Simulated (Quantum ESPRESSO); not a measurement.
# 2H-WTe2, 1 layer, rectangular cell, stepped through strain along the first axis, part 5 of 7

Wanted: a table for 2H-WTe2, 1 layer, rectangular cell against strain along the first axis, and what can be fitted to it.

Quantum ESPRESSO 7.5; plane-wave DFT, PBE, GBRV ultrasoft pseudopotentials.

So far. Step 3 (Relaxation with pw.x, -4 %): The relaxation lowers the energy by 5 meV an atom. Step 6 (Band structure, -4 %): Along this path the valence top lies between Γ and X and the conduction bottom between Γ and X.

## Step 7: Relaxation with pw.x, -3 %

The input, m1.relax.in:

```
&control
  prefix = 'm1.relax'
  outdir = './out'
  pseudo_dir = './pseudo'
  nstep = 40
  forc_conv_thr = 0.0003
  calculation = 'relax'
  tstress = .true.
/
&system
  ibrav = 0
  nat = 6
  ntyp = 2
  ecutwfc = 50
  ecutrho = 250
  occupations = 'smearing'
  smearing = 'fd'
  degauss = 0.002
/
&electrons
  conv_thr = 1e-09
  mixing_beta = 0.4
  electron_maxstep = 120
  mixing_mode = 'plain'
/
&ions
/
ATOMIC_SPECIES
  Te  127.6000  te_pbe_v1.uspp.F.UPF
  W   183.8400  w_pbe_v1.2.uspp.F.UPF
CELL_PARAMETERS angstrom
  3.46019143214000 0.00000000000000 0.00000000000000
  0.00000000000000 6.17897495900000 0.00000000000000
  0.00000000000000 0.00000000000000 18.98363184400000
ATOMIC_POSITIONS crystal
  Te  0.999999999900 0.333329881800 0.404193827800
  Te  0.500000000000 0.833330105400 0.404193810000
  W   0.000000000000 0.000006632200 0.500000000000
  W   0.500000000000 0.500006726600 0.500000000000
  Te  0.999999999900 0.333329881800 0.595806172200
  Te  0.500000000000 0.833330105400 0.595806190000
K_POINTS automatic
  8 6 1 0 0 0
```

The run is started by

```
> OMP_NUM_THREADS=1 mpirun -n 4 pw.x -nk 2 -in m1.relax.in > m1.relax.out
```

The log of the run:

```text
[banner, memory and clock lines left out]
Program PWSCF v.7.5 starts
[...]
Message from routine setup:
[...]
number of electrons       =        52.00
     number of Kohn-Sham states=           31
     kinetic-energy cutoff     =      50.0000  Ry
     charge density cutoff     =     250.0000  Ry
[...]
number of k points=    20  Fermi-Dirac smearing, width (Ry)=  0.0020
[...]
Dense  grid:   182959 G-vectors     FFT dimensions: (  36,  60, 192)
[...]
negative rho (up, down):  1.283E-01 0.000E+00
     Starting wfcs are   42 randomized atomic wfcs
[...]
negative rho (up, down):  1.320E-01 0.000E+00
[...]
estimated scf accuracy    <       0.33116900 Ry
[...]
negative rho (up, down):  1.322E-01 0.000E+00
[...]
estimated scf accuracy    <       0.66036819 Ry
[...]
negative rho (up, down):  1.359E-01 0.000E+00
[...]
estimated scf accuracy    <       0.01796242 Ry
[...]
negative rho (up, down):  1.359E-01 0.000E+00
[...]
estimated scf accuracy    <       0.05973751 Ry
[...]
negative rho (up, down):  1.363E-01 0.000E+00
[...]
estimated scf accuracy    <       0.02312967 Ry
[...]
negative rho (up, down):  1.365E-01 0.000E+00
[...]
estimated scf accuracy    <       0.00349792 Ry
[...]
negative rho (up, down):  1.366E-01 0.000E+00
[...]
estimated scf accuracy    <       0.00082931 Ry
[...]
negative rho (up, down):  1.367E-01 0.000E+00
[...]
estimated scf accuracy    <       0.00048439 Ry
[...]
negative rho (up, down):  1.367E-01 0.000E+00
[...]
estimated scf accuracy    <       0.00000786 Ry
[...]
negative rho (up, down):  1.366E-01 0.000E+00
[...]
estimated scf accuracy    <       0.00002486 Ry
[...]
negative rho (up, down):  1.366E-01 0.000E+00
[...]
estimated scf accuracy    <       0.00000307 Ry
[...]
negative rho (up, down):  1.366E-01 0.000E+00
[...]
estimated scf accuracy    <       0.00000078 Ry
[...]
negative rho (up, down):  1.366E-01 0.000E+00
[...]
estimated scf accuracy    <       0.00000011 Ry
[...]
negative rho (up, down):  1.366E-01 0.000E+00
[...]
estimated scf accuracy    <       0.00000001 Ry
[...]
negative rho (up, down):  1.366E-01 0.000E+00
[...]
estimated scf accuracy    <       0.00000002 Ry
[...]
negative rho (up, down):  1.366E-01 0.000E+00
[...]
the Fermi energy is     1.5228 ev
!    total energy              =    -424.28821434 Ry
     estimated scf accuracy    <          7.5E-11 Ry
     smearing contrib. (-TS)   =      -0.00000000 Ry
     internal energy E=F+TS    =    -424.28821434 Ry
[...]
one-electron contribution =   -1587.85390081 Ry
     hartree contribution      =     795.67585449 Ry
     xc contribution           =    -140.41901968 Ry
     ewald contribution        =     508.30885166 Ry
     convergence has been achieved in  16 iterations
     negative rho (up, down):  1.366E-01 0.000E+00
[...]
Total force =     0.030506     Total SCF correction =     0.000013
[...]
negative rho (up, down):  1.366E-01 0.000E+00
[...]
negative rho (up, down):  1.368E-01 0.000E+00
[...]
negative rho (up, down):  1.368E-01 0.000E+00
[...]
estimated scf accuracy    <       0.00005775 Ry
[...]
negative rho (up, down):  1.368E-01 0.000E+00
[...]
estimated scf accuracy    <       0.00010067 Ry
[...]
negative rho (up, down):  1.368E-01 0.000E+00
[...]
estimated scf accuracy    <       0.00000265 Ry
[...]
negative rho (up, down):  1.368E-01 0.000E+00
[...]
estimated scf accuracy    <       0.00000260 Ry
[...]
negative rho (up, down):  1.368E-01 0.000E+00
[...]
estimated scf accuracy    <       0.00000008 Ry
[...]
negative rho (up, down):  1.368E-01 0.000E+00
[...]
estimated scf accuracy    <       0.00000028 Ry
[...]
negative rho (up, down):  1.368E-01 0.000E+00
[...]
estimated scf accuracy    <       0.00000002 Ry
[...]
negative rho (up, down):  1.368E-01 0.000E+00
[...]
estimated scf accuracy    <          3.1E-09 Ry
[...]
negative rho (up, down):  1.368E-01 0.000E+00
[...]
the Fermi energy is     1.5264 ev
!    total energy              =    -424.28897209 Ry
     estimated scf accuracy    <          9.6E-10 Ry
     smearing contrib. (-TS)   =      -0.00000000 Ry
     internal energy E=F+TS    =    -424.28897209 Ry
[...]
one-electron contribution =   -1585.03104465 Ry
     hartree contribution      =     794.27171956 Ry
     xc contribution           =    -140.39820784 Ry
     ewald contribution        =     506.86856084 Ry
     convergence has been achieved in   9 iterations
     negative rho (up, down):  1.368E-01 0.000E+00
[...]
Total force =     0.019372     Total SCF correction =     0.000059
[...]
negative rho (up, down):  1.368E-01 0.000E+00
[...]
negative rho (up, down):  1.367E-01 0.000E+00
[...]
negative rho (up, down):  1.367E-01 0.000E+00
[...]
estimated scf accuracy    <       0.00006602 Ry
[...]
negative rho (up, down):  1.367E-01 0.000E+00
[...]
estimated scf accuracy    <       0.00011582 Ry
[...]
negative rho (up, down):  1.367E-01 0.000E+00
[...]
estimated scf accuracy    <       0.00000300 Ry
[...]
negative rho (up, down):  1.367E-01 0.000E+00
[...]
estimated scf accuracy    <       0.00000284 Ry
[...]
negative rho (up, down):  1.367E-01 0.000E+00
[...]
estimated scf accuracy    <       0.00000096 Ry
[...]
negative rho (up, down):  1.367E-01 0.000E+00
[...]
estimated scf accuracy    <       0.00000011 Ry
[...]
negative rho (up, down):  1.367E-01 0.000E+00
[...]
estimated scf accuracy    <       0.00000001 Ry
[...]
negative rho (up, down):  1.367E-01 0.000E+00
[...]
estimated scf accuracy    <          5.7E-10 Ry
[...]
negative rho (up, down):  1.367E-01 0.000E+00
[...]
estimated scf accuracy    <          1.1E-10 Ry
[...]
negative rho (up, down):  1.367E-01 0.000E+00
[...]
the Fermi energy is     1.5564 ev
!    total energy              =    -424.28941770 Ry
     estimated scf accuracy    <          1.4E-11 Ry
     smearing contrib. (-TS)   =      -0.00000000 Ry
     internal energy E=F+TS    =    -424.28941770 Ry
[...]
one-electron contribution =   -1581.84858724 Ry
     hartree contribution      =     792.68958449 Ry
     xc contribution           =    -140.37516395 Ry
     ewald contribution        =     505.24474900 Ry
     convergence has been achieved in  10 iterations
     negative rho (up, down):  1.367E-01 0.000E+00
[...]
Total force =     0.008649     Total SCF correction =     0.000020
[...]
negative rho (up, down):  1.367E-01 0.000E+00
[...]
negative rho (up, down):  1.366E-01 0.000E+00
[...]
negative rho (up, down):  1.366E-01 0.000E+00
[...]
estimated scf accuracy    <       0.00004586 Ry
[...]
negative rho (up, down):  1.366E-01 0.000E+00
[...]
estimated scf accuracy    <       0.00008920 Ry
[...]
negative rho (up, down):  1.366E-01 0.000E+00
[...]
estimated scf accuracy    <       0.00000170 Ry
[...]
negative rho (up, down):  1.366E-01 0.000E+00
[...]
estimated scf accuracy    <       0.00000212 Ry
[...]
negative rho (up, down):  1.366E-01 0.000E+00
[...]
estimated scf accuracy    <       0.00000005 Ry
[...]
negative rho (up, down):  1.366E-01 0.000E+00
[...]
estimated scf accuracy    <       0.00000014 Ry
[...]
negative rho (up, down):  1.366E-01 0.000E+00
[...]
estimated scf accuracy    <       0.00000002 Ry
[...]
negative rho (up, down):  1.366E-01 0.000E+00
[...]
estimated scf accuracy    <          3.1E-09 Ry
[...]
negative rho (up, down):  1.366E-01 0.000E+00
[...]
estimated scf accuracy    <          1.0E-09 Ry
[...]
negative rho (up, down):  1.366E-01 0.000E+00
[...]
the Fermi energy is     1.5518 ev
!    total energy              =    -424.28953391 Ry
     estimated scf accuracy    <          2.3E-11 Ry
     smearing contrib. (-TS)   =      -0.00000000 Ry
     internal energy E=F+TS    =    -424.28953391 Ry
[...]
one-electron contribution =   -1579.18178022 Ry
     hartree contribution      =     791.36320751 Ry
     xc contribution           =    -140.35609316 Ry
     ewald contribution        =     503.88513196 Ry
     convergence has been achieved in  10 iterations
     negative rho (up, down):  1.366E-01 0.000E+00
[...]
Total force =     0.002359     Total SCF correction =     0.000009
[...]
negative rho (up, down):  1.366E-01 0.000E+00
[...]
negative rho (up, down):  1.366E-01 0.000E+00
[...]
negative rho (up, down):  1.366E-01 0.000E+00
[...]
estimated scf accuracy    <       0.00000055 Ry
[...]
negative rho (up, down):  1.366E-01 0.000E+00
[...]
estimated scf accuracy    <       0.00000086 Ry
[...]
negative rho (up, down):  1.366E-01 0.000E+00
[...]
estimated scf accuracy    <       0.00000003 Ry
[...]
negative rho (up, down):  1.366E-01 0.000E+00
[...]
estimated scf accuracy    <       0.00000002 Ry
[...]
negative rho (up, down):  1.366E-01 0.000E+00
[...]
estimated scf accuracy    <       0.00000002 Ry
[...]
negative rho (up, down):  1.366E-01 0.000E+00
[...]
estimated scf accuracy    <          1.3E-09 Ry
[...]
negative rho (up, down):  1.366E-01 0.000E+00
[...]
estimated scf accuracy    <          3.1E-10 Ry
[...]
negative rho (up, down):  1.366E-01 0.000E+00
[...]
estimated scf accuracy    <          2.1E-11 Ry
[...]
negative rho (up, down):  1.366E-01 0.000E+00
[...]
the Fermi energy is     1.5488 ev
!    total energy              =    -424.28953877 Ry
     estimated scf accuracy    <          4.4E-12 Ry
     smearing contrib. (-TS)   =      -0.00000000 Ry
     internal energy E=F+TS    =    -424.28953877 Ry
[...]
one-electron contribution =   -1578.88069142 Ry
     hartree contribution      =     791.21355347 Ry
     xc contribution           =    -140.35400219 Ry
     ewald contribution        =     503.73160137 Ry
     convergence has been achieved in   9 iterations
     negative rho (up, down):  1.366E-01 0.000E+00
[...]
Total force =     0.001414     Total SCF correction =     0.000004
[...]
negative rho (up, down):  1.366E-01 0.000E+00
[...]
negative rho (up, down):  1.367E-01 0.000E+00
[...]
negative rho (up, down):  1.367E-01 0.000E+00
[...]
estimated scf accuracy    <       0.00000036 Ry
[...]
negative rho (up, down):  1.367E-01 0.000E+00
[...]
estimated scf accuracy    <       0.00000045 Ry
[...]
negative rho (up, down):  1.367E-01 0.000E+00
[...]
estimated scf accuracy    <       0.00000004 Ry
[...]
negative rho (up, down):  1.367E-01 0.000E+00
[...]
estimated scf accuracy    <       0.00000001 Ry
[...]
negative rho (up, down):  1.367E-01 0.000E+00
[...]
estimated scf accuracy    <       0.00000002 Ry
[...]
negative rho (up, down):  1.367E-01 0.000E+00
[...]
estimated scf accuracy    <          3.6E-10 Ry
[...]
negative rho (up, down):  1.367E-01 0.000E+00
[...]
estimated scf accuracy    <          5.5E-10 Ry
[...]
negative rho (up, down):  1.367E-01 0.000E+00
[...]
estimated scf accuracy    <          1.2E-11 Ry
[...]
negative rho (up, down):  1.367E-01 0.000E+00
[...]
the Fermi energy is     1.5451 ev
!    total energy              =    -424.28954114 Ry
     estimated scf accuracy    <          9.5E-12 Ry
     smearing contrib. (-TS)   =      -0.00000000 Ry
     internal energy E=F+TS    =    -424.28954114 Ry
[...]
one-electron contribution =   -1578.68908579 Ry
     hartree contribution      =     791.11821919 Ry
     xc contribution           =    -140.35270304 Ry
     ewald contribution        =     503.63402851 Ry
     convergence has been achieved in   9 iterations
     negative rho (up, down):  1.367E-01 0.000E+00
[...]
Total force =     0.000157     Total SCF correction =     0.000004
[...]
negative rho (up, down):  1.367E-01 0.000E+00
[...]
```

The job ended after 4.1 min (4 MPI ranks of Intel Xeon 6975P-C (Granite Rapids), shared host; peak memory 1.7 GiB; 16 min of CPU time).

The steps of the relaxation:

| step | energy less that of the first step (eV) | largest force (eV/Å) |
| --- | --- | --- |
| 1 | 0.0000 | 0.3518 |
| 2 | -0.0103 | 0.2329 |
| 3 | -0.0164 | 0.1099 |
| 4 | -0.0180 | 0.0300 |
| 5 | -0.0180 | 0.0200 |
| 6 | -0.0181 | 0.0021 |

The atoms that moved most (Å):

| atom | dx | dy | dz | length |
| --- | --- | --- | --- | --- |
| Te2 | 0.000 | -0.005 | -0.022 | 0.023 |
| Te6 | 0.000 | -0.005 | 0.022 | 0.023 |
| Te5 | 0.000 | -0.005 | 0.022 | 0.023 |
| Te1 | 0.000 | -0.005 | -0.022 | 0.023 |
| W4 | 0.000 | 0.010 | 0.000 | 0.010 |
| W3 | 0.000 | 0.010 | 0.000 | 0.010 |

The relaxed structure:

```xyz
6
Lattice="3.4602 0.0000 0.0000 0.0000 6.1790 0.0000 0.0000 0.0000 18.9836" Properties=species:S:1:pos:R:3
Te    3.4602    2.0545    7.6510
Te    1.7301    5.1440    7.6510
W     0.0000    0.0104    9.4918
W     1.7301    3.0999    9.4918
Te    3.4602    2.0545   11.3326
Te    1.7301    5.1440   11.3327
```

The relaxation lowers the energy by 3 meV an atom.

This step gave:

```
free energy  : -5772.7533 eV
Fermi energy : 1.545 eV
```

## Step 8: Self-consistent run, -3 %

The input, m1.scf.in:

```
&control
  prefix = 'm1.scf'
  outdir = './out'
  pseudo_dir = './pseudo'
  calculation = 'scf'
  tprnfor = .true.
/
&system
  ibrav = 0
  nat = 6
  ntyp = 2
  ecutwfc = 40
  ecutrho = 200
  occupations = 'smearing'
  smearing = 'fd'
  degauss = 0.002
  nbnd = 30
/
&electrons
  conv_thr = 1e-09
  mixing_beta = 0.4
  electron_maxstep = 120
  mixing_mode = 'plain'
/
ATOMIC_SPECIES
  Te  127.6000  te_pbe_v1.uspp.F.UPF
  W   183.8400  w_pbe_v1.2.uspp.F.UPF
CELL_PARAMETERS angstrom
  3.46019143214000 0.00000000000000 0.00000000000000
  0.00000000000000 6.17897495900000 0.00000000000000
  0.00000000000000 0.00000000000000 18.98363184400000
ATOMIC_POSITIONS crystal
  Te  0.999999999900 0.332493447900 0.403030485400
  Te  0.500000000000 0.832493418400 0.403030455200
  W   0.000000000000 0.001679719600 0.500000000000
  W   0.500000000000 0.501679881000 0.500000000000
  Te  0.999999999900 0.332493447900 0.596969514600
  Te  0.500000000000 0.832493418400 0.596969544800
K_POINTS automatic
  8 6 1 0 0 0
```

The run is started by

```
> OMP_NUM_THREADS=1 mpirun -n 4 pw.x -nk 2 -in m1.scf.in > m1.scf.out
```

The log of the run:

```text
[banner, memory and clock lines left out]
Program PWSCF v.7.5 starts
[...]
Message from routine setup:
[...]
number of electrons       =        52.00
     number of Kohn-Sham states=           30
     kinetic-energy cutoff     =      40.0000  Ry
     charge density cutoff     =     200.0000  Ry
[...]
number of k points=    20  Fermi-Dirac smearing, width (Ry)=  0.0020
[...]
Dense  grid:   130873 G-vectors     FFT dimensions: (  30,  54, 162)
[...]
negative rho (up, down):  1.342E-01 0.000E+00
     Starting wfcs are   42 randomized atomic wfcs
[...]
negative rho (up, down):  1.369E-01 0.000E+00
[...]
estimated scf accuracy    <       0.33601822 Ry
[...]
negative rho (up, down):  1.370E-01 0.000E+00
[...]
estimated scf accuracy    <       0.69439495 Ry
[...]
negative rho (up, down):  1.398E-01 0.000E+00
[...]
estimated scf accuracy    <       0.02105929 Ry
[...]
negative rho (up, down):  1.398E-01 0.000E+00
[...]
estimated scf accuracy    <       0.09892993 Ry
[...]
negative rho (up, down):  1.400E-01 0.000E+00
[...]
estimated scf accuracy    <       0.04648999 Ry
[...]
negative rho (up, down):  1.401E-01 0.000E+00
[...]
estimated scf accuracy    <       0.00103428 Ry
[...]
negative rho (up, down):  1.403E-01 0.000E+00
[...]
estimated scf accuracy    <       0.00244991 Ry
[...]
negative rho (up, down):  1.405E-01 0.000E+00
[...]
estimated scf accuracy    <       0.00156905 Ry
[...]
negative rho (up, down):  1.405E-01 0.000E+00
[...]
estimated scf accuracy    <       0.00008617 Ry
[...]
negative rho (up, down):  1.405E-01 0.000E+00
[...]
estimated scf accuracy    <       0.00009955 Ry
[...]
negative rho (up, down):  1.405E-01 0.000E+00
[...]
estimated scf accuracy    <       0.00002684 Ry
[...]
negative rho (up, down):  1.405E-01 0.000E+00
[...]
estimated scf accuracy    <       0.00000455 Ry
[...]
negative rho (up, down):  1.404E-01 0.000E+00
[...]
estimated scf accuracy    <       0.00000002 Ry
[...]
negative rho (up, down):  1.404E-01 0.000E+00
[...]
estimated scf accuracy    <       0.00000052 Ry
[...]
negative rho (up, down):  1.404E-01 0.000E+00
[...]
estimated scf accuracy    <       0.00000004 Ry
[...]
negative rho (up, down):  1.404E-01 0.000E+00
[...]
estimated scf accuracy    <       0.00000008 Ry
[...]
negative rho (up, down):  1.404E-01 0.000E+00
[...]
estimated scf accuracy    <          5.4E-09 Ry
[...]
negative rho (up, down):  1.404E-01 0.000E+00
[...]
the Fermi energy is     1.5387 ev
!    total energy              =    -424.27915490 Ry
     estimated scf accuracy    <          4.4E-11 Ry
     smearing contrib. (-TS)   =      -0.00000000 Ry
     internal energy E=F+TS    =    -424.27915490 Ry
[...]
one-electron contribution =   -1578.65513948 Ry
     hartree contribution      =     791.09610843 Ry
     xc contribution           =    -140.35415237 Ry
     ewald contribution        =     503.63402850 Ry
     convergence has been achieved in  18 iterations
     negative rho (up, down):  1.404E-01 0.000E+00
[...]
Total force =     0.000216     Total SCF correction =     0.000014
[...]
```

Elapsed: 48 s, on 4 MPI ranks; peak memory 1.3 GiB.

Read from the output:

* free energy: -5772.6120 eV
* Fermi energy: 1.539 eV
* valence top, on the run's zero: 0.9143 eV
* conduction bottom, on the run's zero: 2.131 eV
* gap by band count: 1.217 eV

(Continued in part 6 of 7.)

[Logs are printed without paths, hosts, clocks, repeated set-up lines and the standing remarks that a program may print on its own settings, such as how far it seeks lower states.]

[Hosts, paths, dates, database ids (printed as entryN), source tags and the programs' standing remarks are cut or masked in the printed files.]

[Maps of the electrostatic potential energy from the unnamed code leave out the sawtooth potential of an applied field or a dipole correction, so their vacuum need not be flat; planar profiles and work functions include it.]
